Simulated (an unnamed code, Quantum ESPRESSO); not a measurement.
# honeycomb AsN, layer by layer, part 2 of 8

What does each added layer of honeycomb AsN bring in screening, and what does it do to the gap?

Quantum ESPRESSO 7.5; plane-wave DFT, PBEsol, GBRV ultrasoft pseudopotentials; geometry by the unnamed code with PAW datasets.

So far: The structure; Geometry from the unnamed code, 1 layer.

## (3) Self-consistent run, 1 layer: no field

The zero-field run is the reference. tefield and dipfield are on already, so that all runs share k-points and boundary.

Level of this step: plane-wave DFT, PBEsol, GBRV ultrasoft pseudopotentials (Quantum ESPRESSO 7.5).

The input, n1.f0.in:

```
&control
  prefix = 'n1.f0'
  outdir = './out'
  pseudo_dir = './pseudo'
  calculation = 'scf'
  tprnfor = .true.
  tefield = .true.
  dipfield = .true.
/
&system
  ibrav = 0
  nat = 2
  ntyp = 2
  ecutwfc = 40
  ecutrho = 200
  occupations = 'smearing'
  smearing = 'fd'
  degauss = 0.004
  edir = 3
  emaxpos = 0.97
  eopreg = 0.04
  eamp = 0.0
  nbnd = 9
/
&electrons
  conv_thr = 1e-09
  mixing_beta = 0.4
  electron_maxstep = 120
  mixing_mode = 'plain'
/
ATOMIC_SPECIES
  N   14.0070  n_pbesol_v1.2.uspp.F.UPF
  As  74.9216  as_pbesol_v1.uspp.F.UPF
CELL_PARAMETERS angstrom
  2.96654831173533 -0.00000000000000 0.00000000000000
  -1.48327415586766 2.56910619951663 0.00000000000000
  0.00000000000000 0.00000000000000 17.97000000000000
ATOMIC_POSITIONS crystal
  N   0.666666666667 0.333333333333 0.473572765803
  As  0.333333333333 0.666666666667 0.526427234197
K_POINTS automatic
  12 12 1 0 0 0
```

On the command line:

```bash
> OMP_NUM_THREADS=1 mpirun -n 4 pw.x -nk 4 -in n1.f0.in > n1.f0.out
```

What it wrote:

```text
Program PWSCF v.7.5 starts
[citation notice left out]

     Parallel version (MPI & OpenMP), running on       4 processor cores
     Number of MPI processes:                 4
     Threads/MPI process:                     1

     MPI processes distributed on     1 nodes
[...]
Current dimensions of program PWSCF are:
     Max number of different atomic species (ntypx) = 10
     Max number of k-points (npk) =  40000
     Max angular momentum in pseudopotentials (lmaxx) =  4
     Presently no symmetry can be used with electric field

     K-points division:     npool     =       4
     Subspace diagonalization in iterative solution of the eigenvalue problem:
     a serial algorithm will be used

     G-vector sticks info
     --------------------
     sticks:   dense  smooth     PW     G-vecs:    dense   smooth      PW
     Sum         433     349    121                44289    31637    6513

     Using Slab Decomposition

     bravais-lattice index     =            0
     lattice parameter (alat)  =       5.6060  a.u.
     unit-cell volume          =     924.2260 (a.u.)^3
     number of atoms/cell      =            2
     number of atomic types    =            2
     number of electrons       =        10.00
     number of Kohn-Sham states=            9
     kinetic-energy cutoff     =      40.0000  Ry
     charge density cutoff     =     200.0000  Ry
     scf convergence threshold =      1.0E-09
     mixing beta               =       0.4000
     number of iterations used =            8  plain     mixing
     Exchange-correlation= SLA  PW   PSX  PSC
                           (   1   4  10   8   0   0   0)

     celldm(1)=   5.605964  celldm(2)=   0.000000  celldm(3)=   0.000000
     celldm(4)=   0.000000  celldm(5)=   0.000000  celldm(6)=   0.000000

     crystal axes: (cart. coord. in units of alat)
               a(1) = (   1.000000  -0.000000   0.000000 )
               a(2) = (  -0.500000   0.866025   0.000000 )
               a(3) = (   0.000000   0.000000   6.057545 )

     reciprocal axes: (cart. coord. in units 2 pi/alat)
               b(1) = (  1.000000  0.577350 -0.000000 )
               b(2) = (  0.000000  1.154701 -0.000000 )
               b(3) = ( -0.000000 -0.000000  0.165083 )

     PseudoPot. # 1 for N  read from file:
     ./pseudo/n_pbesol_v1.2.uspp.F.UPF
     Pseudo is Ultrasoft + core correction, Zval =  5.0
     Generated by new atomic code, or converted to UPF format
     Using radial grid of  729 points,  4 beta functions with:
                l(1) =   0
                l(2) =   0
                l(3) =   1
                l(4) =   1
     Q(r) pseudized with  8 coefficients,  rinner =    0.900   0.900   0.900

     PseudoPot. # 2 for As read from file:
     ./pseudo/as_pbesol_v1.uspp.F.UPF
     Pseudo is Ultrasoft + core correction, Zval =  5.0
     Generated by new atomic code, or converted to UPF format
     Using radial grid of  875 points,  6 beta functions with:
                l(1) =   0
                l(2) =   0
                l(3) =   1
                l(4) =   1
                l(5) =   2
                l(6) =   2
     Q(r) pseudized with  8 coefficients,  rinner =    1.300   1.300   1.300
                                                       1.300   1.300

     atomic species   valence    mass     pseudopotential
     N                 5.00    14.00700     N ( 1.00)
     As                5.00    74.92160     As( 1.00)

     No symmetry found

   Cartesian axes

     site n.     atom                  positions (alat units)
         1        N      tau(   1) = (   0.5000000   0.2886751   2.8686884  )
         2        As     tau(   2) = (  -0.0000000   0.5773503   3.1888567  )

     number of k points=    74  Fermi-Dirac smearing, width (Ry)=  0.0040
                       cart. coord. in units 2pi/alat
        k(    1) = (   0.0000000   0.0000000   0.0000000), wk =   0.0138889
        k(    2) = (   0.0000000   0.0962250   0.0000000), wk =   0.0277778
        k(    3) = (   0.0000000   0.1924501   0.0000000), wk =   0.0277778
        k(    4) = (   0.0000000   0.2886751   0.0000000), wk =   0.0277778
        k(    5) = (   0.0000000   0.3849002   0.0000000), wk =   0.0277778
        k(    6) = (   0.0000000   0.4811252   0.0000000), wk =   0.0277778
        k(    7) = (   0.0000000  -0.5773503   0.0000000), wk =   0.0138889
        k(    8) = (   0.0833333   0.0481125   0.0000000), wk =   0.0277778
        k(    9) = (   0.0833333   0.1443376   0.0000000), wk =   0.0277778
        k(   10) = (   0.0833333   0.2405626   0.0000000), wk =   0.0277778
[...]
k(   74) = (  -0.5000000  -0.8660254   0.0000000), wk =   0.0138889

     Dense  grid:    44289 G-vectors     FFT dimensions: (  25,  25, 160)

     Smooth grid:    31637 G-vectors     FFT dimensions: (  24,  24, 144)

     Initial potential from superposition of free atoms

     starting charge       9.9998, renormalised to      10.0000

     negative rho (up, down):  8.558E-05 0.000E+00

     Adding external electric field

     Computed dipole along edir(3) :
        Dipole                0.0002 Ry au,          0.0005 Debye
        Dipole field          0.0000 Ry au,

        Potential amp.       -0.0002 Ry
        Total length         32.6000 bohr

     Starting wfcs are    8 randomized atomic wfcs +    1 random wfcs

     Self-consistent Calculation

     iteration #  1     ecut=    40.00 Ry     beta= 0.40
     Davidson diagonalization with overlap
     ethr =  1.00E-02,  avg # of iterations =  5.7

     negative rho (up, down):  1.212E-04 0.000E+00

     Adding external electric field

     Computed dipole along edir(3) :
        Dipole                0.6176 Ry au,          1.5697 Debye
        Dipole field          0.0084 Ry au,

        Potential amp.       -0.5475 Ry
        Total length         32.6000 bohr

     total energy              =     -59.74892873 Ry
     estimated scf accuracy    <       0.62253780 Ry

     iteration #  2     ecut=    40.00 Ry     beta= 0.40
[...]
negative rho (up, down):  1.433E-04 0.000E+00

[...]
Dipole                0.0225 Ry au,          0.0572 Debye
[...]
total energy              =     -59.75674025 Ry
     estimated scf accuracy    <       1.56710572 Ry

     iteration #  3     ecut=    40.00 Ry     beta= 0.40
[...]
negative rho (up, down):  1.665E-04 0.000E+00

[...]
Dipole                0.1031 Ry au,          0.2620 Debye
[...]
total energy              =     -59.98037837 Ry
     estimated scf accuracy    <       0.02850744 Ry

     iteration #  4     ecut=    40.00 Ry     beta= 0.40
[...]
negative rho (up, down):  2.035E-04 0.000E+00

[...]
Dipole                0.1627 Ry au,          0.4135 Debye
[...]
total energy              =     -59.98127792 Ry
     estimated scf accuracy    <       0.00406679 Ry

     iteration #  5     ecut=    40.00 Ry     beta= 0.40
[...]
negative rho (up, down):  2.238E-04 0.000E+00

[...]
Dipole                0.1449 Ry au,          0.3682 Debye
[...]
total energy              =     -59.98191142 Ry
     estimated scf accuracy    <       0.00087229 Ry

     iteration #  6     ecut=    40.00 Ry     beta= 0.40
[...]
negative rho (up, down):  2.369E-04 0.000E+00

[...]
Dipole                0.1431 Ry au,          0.3638 Debye
[...]
total energy              =     -59.98206362 Ry
     estimated scf accuracy    <       0.00001522 Ry

     iteration #  7     ecut=    40.00 Ry     beta= 0.40
[...]
negative rho (up, down):  2.433E-04 0.000E+00

[...]
Dipole                0.1435 Ry au,          0.3647 Debye
[...]
total energy              =     -59.98209132 Ry
     estimated scf accuracy    <       0.00000609 Ry

     iteration #  8     ecut=    40.00 Ry     beta= 0.40
[...]
negative rho (up, down):  2.481E-04 0.000E+00

[...]
Dipole                0.1443 Ry au,          0.3668 Debye
[...]
total energy              =     -59.98209143 Ry
     estimated scf accuracy    <       0.00000190 Ry

     iteration #  9     ecut=    40.00 Ry     beta= 0.40
[...]
negative rho (up, down):  2.499E-04 0.000E+00

[...]
Dipole                0.1442 Ry au,          0.3666 Debye
[...]
total energy              =     -59.98209180 Ry
     estimated scf accuracy    <       0.00000005 Ry

     iteration # 10     ecut=    40.00 Ry     beta= 0.40
[...]
negative rho (up, down):  2.510E-04 0.000E+00

[...]
Dipole                0.1443 Ry au,          0.3667 Debye
[...]
total energy              =     -59.98209189 Ry
     estimated scf accuracy    <          8.8E-09 Ry

     iteration # 11     ecut=    40.00 Ry     beta= 0.40
[...]
negative rho (up, down):  2.526E-04 0.000E+00

[...]
Dipole                0.1443 Ry au,          0.3667 Debye
[...]
End of self-consistent calculation

          k = 0.0000 0.0000 0.0000 (  3969 PWs)   bands (ev):

   -21.7622 -11.6057  -5.5389  -5.5389  -4.3577  -1.3999   1.5375   2.3750
     2.3750

          k = 0.0000 0.0962 0.0000 (  3981 PWs)   bands (ev):

   -21.6368 -11.5443  -6.3023  -5.7035  -4.2412  -0.8727   1.6796   1.8991
     2.5209

          k = 0.0000 0.1925 0.0000 (  3976 PWs)   bands (ev):

   -21.2658 -11.4491  -7.6860  -6.1123  -4.0753  -0.3115   1.1547   2.2602
     2.8271

          k = 0.0000 0.2887 0.0000 (  3962 PWs)   bands (ev):

   -20.6696 -11.7335  -8.6516  -6.5989  -3.9815  -0.9747   1.4500   3.0394
     3.0632

          k = 0.0000 0.3849 0.0000 (  3938 PWs)   bands (ev):

   -19.9011 -12.7820  -8.5938  -7.0259  -4.1951  -1.7077   1.6824   3.1445
     3.9388

          k = 0.0000 0.4811 0.0000 (  3934 PWs)   bands (ev):

   -19.1113 -13.9744  -8.0077  -7.3099  -4.8085  -2.0166   1.6579   3.1367
     4.8914

[...]
the Fermi energy is    -2.9784 ev

!    total energy              =     -59.98209190 Ry
     estimated scf accuracy    <          3.8E-10 Ry
     smearing contrib. (-TS)   =      -0.00000000 Ry
     internal energy E=F+TS    =     -59.98209190 Ry

     The total energy is F=E-TS. E is the sum of the following terms:
     one-electron contribution =    -193.15999727 Ry
     hartree contribution      =      98.42731301 Ry
     xc contribution           =     -36.48421888 Ry
     ewald contribution        =      71.23452822 Ry
     electric field correction =       0.00028303 Ry

     convergence has been achieved in  11 iterations

     negative rho (up, down):  2.526E-04 0.000E+00

     Forces acting on atoms (cartesian axes, Ry/au):

     atom    1 type  1   force =     0.00000002   -0.00000001   -0.00230866
     atom    2 type  2   force =    -0.00000002    0.00000001    0.00230866

     Total force =     0.003265     Total SCF correction =     0.000025

[...]
=------------------------------------------------------------------------------=
   JOB DONE.
=------------------------------------------------------------------------------=
[key lines of the parts left out:]
Dipole field          0.0020 Ry au,
```

Read from the output:

- free energy: -816.0979 eV
- Fermi energy: -2.978 eV
- dipole along the normal: 0.07634 e·Å
- valence top, on the run's zero: -3.964 eV
- conduction bottom, on the run's zero: -2.079 eV
- gap by band count: 1.885 eV

The run needed 11 iterations to bring the estimated error under 1e-09 Ry; the largest force on any atom, held or free, is 0.06 eV/Å.

## (4) Potential by pp.x, 1 layer

plot_num = 11 writes the bare and Hartree potential. It leaves out exchange and correlation, which fade slowly, so it flattens close to the surface.

The input, n1.f0.pot.in:

```
&inputpp
  prefix = 'n1.f0'
  outdir = './out'
  filplot = 'n1.f0.pot.dat'
  plot_num = 11
/
```

On the command line:

```bash
> OMP_NUM_THREADS=1 mpirun -n 4 pp.x -in n1.f0.pot.in > n1.f0.pot.out
```

What it wrote:

```text
[banner, memory and clock lines left out]
Program POST-PROC v.7.5 starts

          URL

     ./out/n1.f0.save/

     IMPORTANT: XC functional enforced from input :
     Exchange-correlation= PBESOL
                           (   1   4  10   8   0   0   0)
     Any further DFT definition will be discarded
     Please, verify this is what you really want

     negative rho (up, down):  2.526E-04 0.000E+00

     Adding external electric field

     Computed dipole along edir(3) :
        Dipole                0.1443 Ry au,          0.3667 Debye
        Dipole field          0.0020 Ry au,

        Potential amp.       -0.1279 Ry
        Total length         32.6000 bohr

     Calling punch_plot, plot_num =  11

     Adding external electric field

     Computed dipole along edir(3) :
        Dipole                0.1443 Ry au,          0.3667 Debye
        Dipole field          0.0020 Ry au,

        Potential amp.       -0.1279 Ry
        Total length         32.6000 bohr

     Writing data to file  n1.f0.pot.dat
     Message from routine chdens:
     namelist plot not found or invalid, exiting
```

Numbers from this step:

```
slope of the potential above                                          : 7.01e-5 eV/Å
upper vacuum line continued to the top atoms, over the valence top    : 5.787 eV
slope of the potential below                                          : 1.55e-5 eV/Å
lower vacuum line continued to the bottom atoms, over the valence top : 7.600 eV
vacuum level at the upper face over the valence top of the mesh       : 5.787 eV
vacuum level at the lower face over the valence top of the mesh       : 7.600 eV
```

Electrostatic potential energy of an electron, with the sawtooth; zero at the highest filled level of the SCF mesh. Potential energy, planar mean against z:

z (Å), potential energy, planar mean (eV) and a bar from the least value:
```
        0        7.1 ############################
        1        7.6 ##############################
        2        7.6 ##############################
        3        7.6 ##############################
        4        7.6 ##############################
        5        7.6 ##############################
        6        7.6 ##############################
        7        7.4 #############################
        8        2.0 ##
        9        3.0 ########
       10        1.5 
       11        4.9 #################
       12        5.7 #####################
       13        5.8 #####################
       14        5.8 #####################
       15        5.8 #####################
       16        5.8 #####################
       17        5.8 #####################
```

## (5) Self-consistent run, 1 layer: field 0.1 V/Å

eamp is the field in Hartree atomic units (1 a.u. = 51.42 V/Å). With dipfield on, it is the field in the vacuum beside an isolated sheet. The run starts from the density of the one before.

n1.f1.in is the input of step 3 with these lines changed:

```diff
@@ -1,3 +1,3 @@
 &control
-  prefix = 'n1.f0'
+  prefix = 'n1.f1'
   outdir = './out'
@@ -21,3 +21,3 @@
   eopreg = 0.04
-  eamp = 0.0
+  eamp = 0.00194469
   nbnd = 9
@@ -29,2 +29,3 @@
   mixing_mode = 'plain'
+  startingpot = 'file'
 /
```

On the command line:

```bash
> cp -r out/n1.f0.save out/n1.f1.save
> OMP_NUM_THREADS=1 mpirun -n 4 pw.x -nk 4 -in n1.f1.in > n1.f1.out
```

What it wrote:

```text
[banner, memory and clock lines left out]
Program PWSCF v.7.5 starts
[...]
number of electrons       =        10.00
     number of Kohn-Sham states=            9
     kinetic-energy cutoff     =      40.0000  Ry
     charge density cutoff     =     200.0000  Ry
[...]
number of k points=    74  Fermi-Dirac smearing, width (Ry)=  0.0040
[...]
Dense  grid:    44289 G-vectors     FFT dimensions: (  25,  25, 160)
[...]
The initial density is read from file :
[...]
negative rho (up, down):  2.526E-04 0.000E+00
[...]
Starting wfcs are    8 randomized atomic wfcs +    1 random wfcs
[...]
negative rho (up, down):  2.533E-04 0.000E+00
[...]
estimated scf accuracy    <       0.00112658 Ry
[...]
negative rho (up, down):  2.524E-04 0.000E+00
[...]
estimated scf accuracy    <       0.00275650 Ry
[...]
negative rho (up, down):  2.530E-04 0.000E+00
[...]
estimated scf accuracy    <       0.00000122 Ry
[...]
negative rho (up, down):  2.531E-04 0.000E+00
[...]
estimated scf accuracy    <       0.00000042 Ry
[...]
negative rho (up, down):  2.532E-04 0.000E+00
[...]
estimated scf accuracy    <       0.00000004 Ry
[...]
negative rho (up, down):  2.532E-04 0.000E+00
[...]
estimated scf accuracy    <          1.0E-09 Ry
[...]
negative rho (up, down):  2.533E-04 0.000E+00
[...]
Computed dipole along edir(3) :
        Dipole                0.1690 Ry au,          0.4297 Debye
        Dipole field          0.0023 Ry au,
        E field amplitude [Ha a.u.]:  1.9447E-03
        Potential amp.       -0.0231 Ry
        Total length         32.6000 bohr
[...]
the Fermi energy is    -2.9369 ev
!    total energy              =     -59.98270127 Ry
     estimated scf accuracy    <          1.1E-10 Ry
     smearing contrib. (-TS)   =      -0.00000000 Ry
     internal energy E=F+TS    =     -59.98270127 Ry
[...]
one-electron contribution =    -193.17874310 Ry
     hartree contribution      =      98.44695227 Ry
     xc contribution           =     -36.48516972 Ry
     ewald contribution        =      71.23452822 Ry
     electric field correction =      -0.00026894 Ry
     convergence has been achieved in   7 iterations
     negative rho (up, down):  2.533E-04 0.000E+00
[...]
Total force =     0.004273     Total SCF correction =     0.000007
[...]
```

Read from the output:

| Property | Result |
| --- | --- |
| free energy | -816.1062 eV |
| Fermi energy | -2.937 eV |
| dipole along the normal | 0.08946 e·Å |
| valence top, on the run's zero | -3.923 eV |
| conduction bottom, on the run's zero | -2.037 eV |

## (6) Potential by pp.x, 1 layer

The input, n1.f1.pot.in:

```
&inputpp
  prefix = 'n1.f1'
  outdir = './out'
  filplot = 'n1.f1.pot.dat'
  plot_num = 11
/
```

On the command line:

```bash
> OMP_NUM_THREADS=1 mpirun -n 4 pp.x -in n1.f1.pot.in > n1.f1.pot.out
```

Read from the output:

- slope of the potential above: 0.1001 eV/Å
- upper vacuum line continued to the top atoms, over the valence top: 5.647 eV
- slope of the potential below: 0.1000 eV/Å
- lower vacuum line continued to the bottom atoms, over the valence top: 7.676 eV

The slope in the vacuum is 0.100 eV/Å for an applied 0.10 V/Å, as it should be.

[end of part 2 of 8]

[Logs are printed without paths, hosts, clocks, repeated set-up lines and the standing remarks that a program may print on its own settings, such as how far it seeks lower states.]

[Hosts, paths, dates, database ids (printed as entryN), source tags and the programs' standing remarks are cut or masked in the printed files.]

[Maps of the electrostatic potential energy from the unnamed code leave out the sawtooth potential of an applied field or a dipole correction, so their vacuum need not be flat; planar profiles and work functions include it.]
